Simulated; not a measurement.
# Simulated STM of Au(110)-(3x1)-Ag surface alloy, part 3 of 3

Aim: Tersoff-Hamann images and vacuum spectra of Au(110)-(3x1)-Ag surface alloy.

Plane-wave DFT, LDA, built-in PAW (the session's first sound run).

So far, work function, upper face (eV): step 2 (relaxing the slab) 5.11.

## 3. Images and spectra (continued)

Level of this step: plane-wave DFT, LDA, built-in PAW; Tersoff-Hamann images.

Band density in the cb plane at fractional x = 0.000, with atoms of Au and Ag within 0.2 Å of it.

Ten steps, logarithmic in the rise over the least value, from '0' (0.00 Å⁻³) to '9' (0.13 Å⁻³), each cell a mean:
```
12467789863478998734789777532100000000000000
12356678643356776533567666431000000000000000
12345555443334444433455555421000000000000000
01244555432233343333344544321000000000000000
11345555433234444433344444321000000000000000
12345677543346666533346554321000000000000000
12356789763367888643578765421000000000000000
12457789873368998743689866431000000000000000
12356689753367887643468755421000000000000000
12345667543345665433345554321000000000000000
01344555433234444333344444321000000000000000
01244555433233343333344554321000000000000000
12345566543344554433455555421000000000000000
12356678653356877533568666432100000000000000
12467889873479999734889787532100000000000000
12467889873479999734899887532100000000000000
12456678653367877533578676431000000000000000
12345566543345554432356555421000000000000000
11344555432233443322344444321000000000000000
11345555432234444322344444321000000000000000
12345667543345665432456555421000000000000000
12457778653467887633678776532000000000000000
12467899974489999734899887532100000000000000
```
Columns run along c (16.0 Å, from fractional 0.26 to 0.95 of the cell), rows up along b (8.7 Å). Atoms in or near the plane, at fractional coordinates: Au at (0.37, 0.00), Au at (0.37, 0.33), Au at (0.37, 0.67), Au at (0.49, 0.00), Au at (0.49, 0.33), Au at (0.49, 0.67), Au at (0.60, 0.00), Au at (0.60, 0.33), Ag at (0.61, 0.67).

Band density in the cb plane at fractional x = 0.000, with atoms of Au and Ag within 0.2 Å of it.

Values in Å⁻³, 12 rows by 16 columns, each cell a mean:
```
0.01 0.10 0.40 0.13 0.14 0.39 0.10 0.20 0.30 0.06 0.00 0.00 0.00 0.00 0.00 0.00
0.00 0.02 0.06 0.02 0.01 0.05 0.01 0.03 0.05 0.02 0.00 0.00 0.00 0.00 0.00 0.00
0.00 0.03 0.12 0.03 0.02 0.09 0.02 0.02 0.04 0.01 0.00 0.00 0.00 0.00 0.00 0.00
0.01 0.13 0.50 0.18 0.14 0.45 0.13 0.10 0.26 0.04 0.00 0.00 0.00 0.00 0.00 0.00
0.01 0.09 0.41 0.12 0.09 0.34 0.09 0.07 0.19 0.03 0.00 0.00 0.00 0.00 0.00 0.00
0.00 0.02 0.06 0.02 0.01 0.04 0.01 0.01 0.03 0.01 0.00 0.00 0.00 0.00 0.00 0.00
0.00 0.03 0.12 0.03 0.03 0.11 0.02 0.06 0.09 0.02 0.00 0.00 0.00 0.00 0.00 0.00
0.01 0.14 0.51 0.19 0.23 0.54 0.15 0.28 0.39 0.08 0.00 0.00 0.00 0.00 0.00 0.00
0.01 0.10 0.42 0.13 0.14 0.39 0.09 0.18 0.33 0.06 0.00 0.00 0.00 0.00 0.00 0.00
0.00 0.02 0.06 0.02 0.01 0.04 0.01 0.02 0.04 0.02 0.00 0.00 0.00 0.00 0.00 0.00
0.00 0.03 0.12 0.03 0.03 0.10 0.02 0.04 0.10 0.02 0.00 0.00 0.00 0.00 0.00 0.00
0.01 0.14 0.51 0.19 0.22 0.54 0.15 0.27 0.42 0.08 0.00 0.00 0.00 0.00 0.00 0.00
```
Columns run along c (16.0 Å, from fractional 0.26 to 0.95 of the cell), rows up along b (8.7 Å). Atoms in or near the plane, at fractional coordinates: Au at (0.37, 0.00), Au at (0.37, 0.33), Au at (0.37, 0.67), Au at (0.49, 0.00), Au at (0.49, 0.33), Au at (0.49, 0.67), Au at (0.60, 0.00), Au at (0.60, 0.33), Ag at (0.61, 0.67).

By hand: a state at energy E under a flat barrier decays with κ = 0.512 √(barrier in eV) Å⁻¹. For the window at +0.3 V the mean barrier is 5.12 − (+0.15) = 4.97 eV, so κ = 1.14 Å⁻¹ for states at the zone centre; the fit gives 1.31 Å⁻¹. It is larger, as for states with momentum along the surface, which decay faster.

Over the biases and setpoints the corrugation runs from 0.22 to 0.79 Å.

## 4. The same run with other settings

A run with a changed input: it repeats the earlier run that gave the images with kpoints.mp_grid.grid from [14, 8, 1] to [4, 2, 1]; its output block differs too.

Contents of input.yaml:

```yaml
crystal:
  lattice:
    - [4.08, 0.0, 0.0]
    - [0.0, 8.6549870017, 0.0]
    - [0.0, 0.0, 23.2139913345]
  atoms:
    - { symbol: Au, position: [0.0, 1.7e-09, 0.3661584894] }
    - { symbol: Au, position: [0.0, 0.3333333317, 0.3661584894] }
    - { symbol: Au, position: [0.0, 0.6666666667, 0.3661584894] }
    - { symbol: Au, position: [0.5, 0.1666666667, 0.4282976456] }
    - { symbol: Au, position: [0.5, 0.5000000017, 0.4282976456] }
    - { symbol: Au, position: [0.5, 0.8333333317, 0.4282976456] }
    - { symbol: Au, position: [0.0, -0.0007987122, 0.4867671095] }
    - { symbol: Au, position: [0.0, 0.3341320455, 0.4867671095] }
    - { symbol: Au, position: [0.0, 0.6666666667, 0.4891007949] }
    - { symbol: Au, position: [0.5, 0.1666666667, 0.5531379808] }
    - { symbol: Au, position: [0.5, 0.5016217914, 0.5541348623] }
    - { symbol: Au, position: [0.5, 0.831711542, 0.5541348623] }
    - { symbol: Au, position: [0.0, 0.0002548336, 0.6049227428] }
    - { symbol: Au, position: [0.0, 0.3330784997, 0.6049227428] }
    - { symbol: Ag, position: [0.0, 0.6666666667, 0.6083615378] }
kpoints:
  mp_grid: { grid: [4, 2, 1] }
hamiltonian:
  xc: lda
scf:
  occupations: { method: fermi_dirac, width: 0.05 }
  convergence: { dr2_threshold: 1.0e-09 }
  n_extra_bands: 30
efield:
  axis: 3
  dipole_correction: true
  ramp_position: 0.97
  ramp_width: 0.06
output:
  band_densities: [{ e_range: [-1.0, 0] }, { e_range: [0, 1.0] }]
  write_potential: true
  write_density: true
  volumetric_format: npy
```

Launch:

```sh
$ dft run input.yaml --threads 4 --pin off --max-ram 12288MiB --backend cpu --events-out ev --progress --plain --runs-dir out
```

Numbers of over 12 decimals in the logs are rounded to 6 here.

The program printed:

```text
[...]
Crystal: 15 atoms, lattice volume = 819.741 Å³
Basis set: ecut = 420 eV, 15949 PW (Γ)
Bands: 173, of which v1, the nominal top of the filled ones, is band 143 counted from 1 (142 counted from 0)
Symmetry: 4 space group operations
[...]
k-points: 6 of 8
[...]
SCF iter   1: F=—  HF=-187561.133814 eV  |F-HF|=—  |Δ(HF+E_count)|=         —  Δρ=5.69e-3  dr2=5.05e-1  ethr=1.77e-3  p=0.041 e·Å  D=9.10e-3 V/Å  ΔV_dip=-0.21 eV  dr2_dipole=1.18e-2  V_vac-E_F(+/−)=4.74/4.95 eV  ⟨swp⟩=7.5  Hψ=4391  notcnv=0  defer=66
[...]
SCF iter  11: F=-187561.063798 eV  HF=-187561.063798 eV  |F-HF|=3.20e-10  |Δ(HF+E_count)|=   1.80e-9  Δρ=9.38e-8  dr2=1.14e-10  ethr=1.00e-12  p=0.046 e·Å  D=1.00e-2 V/Å  ΔV_dip=-0.23 eV  dr2_dipole=4.73e-12  V_vac-E_F(+/−)=5.13/5.37 eV  ⟨swp⟩=28.2  Hψ=4503  notcnv=0
SCF 1 converged in 11 iterations: F = -187561.063798 eV  dr2 = 1.14e-10
[...]
SCF converged after 11 iterations
Free energy (F): -187561.063798 eV
[...]
Internal energy: -187561.011727 eV  (E = F + TS)
E sigma→0 (E₀):  -187561.037763 eV
Entropy (-TS):   -0.052071 eV (-3.471 meV/atom)
Fermi energy:    2.606053 eV
Dipole field:    D = 0.010049 V/Å  (p = 0.045522 e·Å, saw-weighted, corrected)
Work function:   Φ+ = 5.1325 eV   Φ− = 5.3657 eV
[...]
--- Band table (eV; the first three rows and the last of 6) ---
  k-point 0: bands = [... 139 lower, 1.0139, 1.0984, 1.3932, 2.5531, 2.6084, 3.3419, 4.9756, 5.3570, ... 26 higher]
  k-point 1: bands = [... 139 lower, 1.6448, 1.6736, 2.5495, 2.6004, 3.1625, 3.4228, 3.9113, 3.9745, ... 26 higher]
  k-point 2: bands = [... 139 lower, 1.4284, 1.4540, 1.6058, 2.1106, 3.5543, 3.6475, 3.7963, 4.4133, ... 26 higher]
  k-point 5: bands = [... 139 lower, 1.7553, 1.8182, 2.2899, 2.4241, 2.8945, 3.1123, 3.6737, 3.8174, ... 26 higher]
--- Band densities, each state counted as filled ---
  window                                       electrons  max residual (eV)  cut levels
  e_range: [-1, 0]                              4.500000             1.8e-6           0
  e_range: [0, 1]                               5.000000             3.2e-4           0
```

Run time: 34 s. Hardware: 4 threads of Arm Neoverse V1, shared host; peak memory 2.5 GiB; 2.1 min of CPU time.

| quantity | this run | earlier run | difference |
| --- | --- | --- | --- |
| work function, upper face (eV) | 5.132 | 5.117 | 0.015 |
| work function, lower face (eV) | 5.366 | 5.354 | 0.011 |
| dipole along the normal (e·Å) | 0.04552 | 0.04625 | -7.3e-4 |
| decay constant at -1 V (Å⁻¹) | 1.288 | 1.294 | -0.0066 |
| corrugation at -1 V, setpoint from 2.5 Å (Å) | 0.6177 | 0.5429 | 0.075 |
| decay constant at +1 V (Å⁻¹) | 1.132 | 1.114 | 0.018 |
| corrugation at +1 V, setpoint from 2.5 Å (Å) | 0.6544 | 0.6384 | 0.016 |

What moves beyond 0.01 in its unit (for the dipole 0.5 % and 5e-5 e·Å, for corrugations under 0.1 Å a tenth of their size): corrugation at -1 V, setpoint from 2.5 Å (+0.0748 Å), dipole along the normal (-0.000733 e·Å), decay constant at +1 V (+0.0181 Å⁻¹), corrugation at +1 V, setpoint from 2.5 Å (+0.0159 Å) and work function, upper face (+0.0152 eV), among others.

The change shows in the results, which are not taken further.

## 5. Varying the input

An input spoilt on purpose, to show how the run answers: it repeats the earlier run that gave the images with efield.axis from 3 to 2, and scf.max_iter set to 50; its output block differs too.

input.yaml: that of step 4 with these lines changed.

```diff
@@ -22,3 +22,3 @@
 kpoints:
-  mp_grid: { grid: [4, 2, 1] }
+  mp_grid: { grid: [14, 8, 1] }
 hamiltonian:
@@ -29,4 +29,5 @@
   n_extra_bands: 30
+  max_iter: 50
 efield:
-  axis: 3
+  axis: 2
   dipole_correction: true
```

The program printed:

```text
scf.n_extra_bands = 30 over 143 filled bands (N_el = 285.0): the run solves 173 bands
Engine: dft, aarch64-unknown-linux-gnu
Pseudopotentials: kind: paw
Pseudopotential: Au, paw, valence charge 19, recommended cutoff 420 eV (normal), Au.paw
Pseudopotential: Ag, paw, valence charge 19, recommended cutoff 420 eV (normal), Ag.paw
Functional definition: SPW92
  exchange = slater_x
  correlation = pw_c
Crystal: 15 atoms, lattice volume = 819.741 Å³
Basis set: ecut = 420 eV, 15949 PW (Γ)
Bands: 173, of which v1, the nominal top of the filled ones, is band 143 counted from 1 (142 counted from 0)
Symmetry: 2 space group operations
k-points: 40 of 112 (time reversal used)
Non-local potential: Au, projectors of the file, l = 0: 3, l = 1: 2, l = 2: 2, l = 3: 1
Non-local potential: Ag, projectors of the file, l = 0: 3, l = 1: 2, l = 2: 2, l = 3: 1
PAW form: soft (Blöchl's): semilocal exchange-correlation on the pseudo side does not see the compensation charge
PAW frozen core: Au, regenerated for the run's functional, and the local potential with it (the file was generated under x = pbe(κ = 0.804, μ = 0.219515), c = pbe(β = 0.066725))
PAW frozen core: Ag, regenerated for the run's functional, and the local potential with it (the file was generated under x = pbe(κ = 0.804, μ = 0.219515), c = pbe(β = 0.066725))
PAW one-centre angular grid: Au, 590 points (default); XC on 64 Gauss nodes
PAW one-centre angular grid: Ag, 590 points (default); XC on 64 Gauss nodes
Initial density: superposition of atomic densities (neutral atoms: chi_scale 0, normalization atom), corrected by the library's trained network
Initial wavefunctions: pseudopotential atomic-orbital guess
Functional: x = slater, c = lda
Error: efield: ion 0 (Au) at fractional coordinate 0.0000 along the field axis lies inside the sawtooth ramp with 2 of the planes that the density is read on at each end, [0.9367, 0.0633] — the ramp must sit in vacuum (an ion there feels the fictitious reversed slope); set or move the ramp (efield.ramp_position / ramp_width) or move the geometry
```

Run time: 0.79 s. Hardware: 4 threads; peak memory 2.5 GiB.

The input was rejected at the start.

The program's message: “Error: efield: ion 0 (Au) at fractional coordinate 0.0000 along the field axis lies inside the sawtooth ramp with 2 of the planes that the density is read on at each end, [0.9367, 0.0633] — the ramp m …”

The fault put into the input: the field along an axis without vacuum.

## 6. Summary of results

```yaml
work_function: 5.12 eV
filled_states_sample_bias_minus_0p3_v_setpoint_the_mean_density_at_2p5_a: corrugation 0.54 Å, highest over Au
filled_states_sample_bias_minus_0p3_v_setpoint_the_mean_density_at_4_a: corrugation 0.26 Å, highest over Au
filled_states_sample_bias_minus_1_v_setpoint_the_mean_density_at_2p5_a: corrugation 0.54 Å, highest over Au
filled_states_sample_bias_minus_1_v_setpoint_the_mean_density_at_4_a: corrugation 0.22 Å, highest over Au
filled_states_sample_bias_minus_2_v_setpoint_the_mean_density_at_2p5_a: corrugation 0.62 Å, highest over Au
filled_states_sample_bias_minus_2_v_setpoint_the_mean_density_at_4_a: corrugation 0.24 Å, highest over Au
empty_states_sample_bias_plus_0p3_v_setpoint_the_mean_density_at_2p5_a: corrugation 0.52 Å, highest over Au
empty_states_sample_bias_plus_0p3_v_setpoint_the_mean_density_at_4_a: corrugation 0.25 Å, highest over Au
empty_states_sample_bias_plus_1_v_setpoint_the_mean_density_at_2p5_a: corrugation 0.64 Å, highest over Au
empty_states_sample_bias_plus_1_v_setpoint_the_mean_density_at_4_a: corrugation 0.27 Å, highest over Ag
empty_states_sample_bias_plus_2_v_setpoint_the_mean_density_at_2p5_a: corrugation 0.79 Å, highest over Au
empty_states_sample_bias_plus_2_v_setpoint_the_mean_density_at_4_a: corrugation 0.38 Å, highest over Ag
```

**Reading.** The bright spots lie over Au in the filled states and over Au or, by bias and height, over Ag in the empty states, with corrugations from 0.22 to 0.79 Å. Between 3 and 5 Å the density falls as exp(−2κz) with κ from 1.07 to 1.31 Å⁻¹, so the current drops by a factor of 8.5 to 14 per ångström. The Tersoff-Hamann model takes an s-wave tip and leaves out forces between tip and sample. Images nearer than 3 Å are at the edge of what it can describe. The in-plane cell was held at the value typed in, not relaxed. Spin-orbit coupling is left out, which matters for the bands of elements this heavy.

[Logs are printed without paths, hosts, clocks, repeated set-up lines and the standing remarks that a program may print on its own settings, such as how far it seeks lower states.]

[Hosts, paths, dates, database ids (printed as entryN), source tags and the programs' standing remarks are cut or masked in the printed files.]
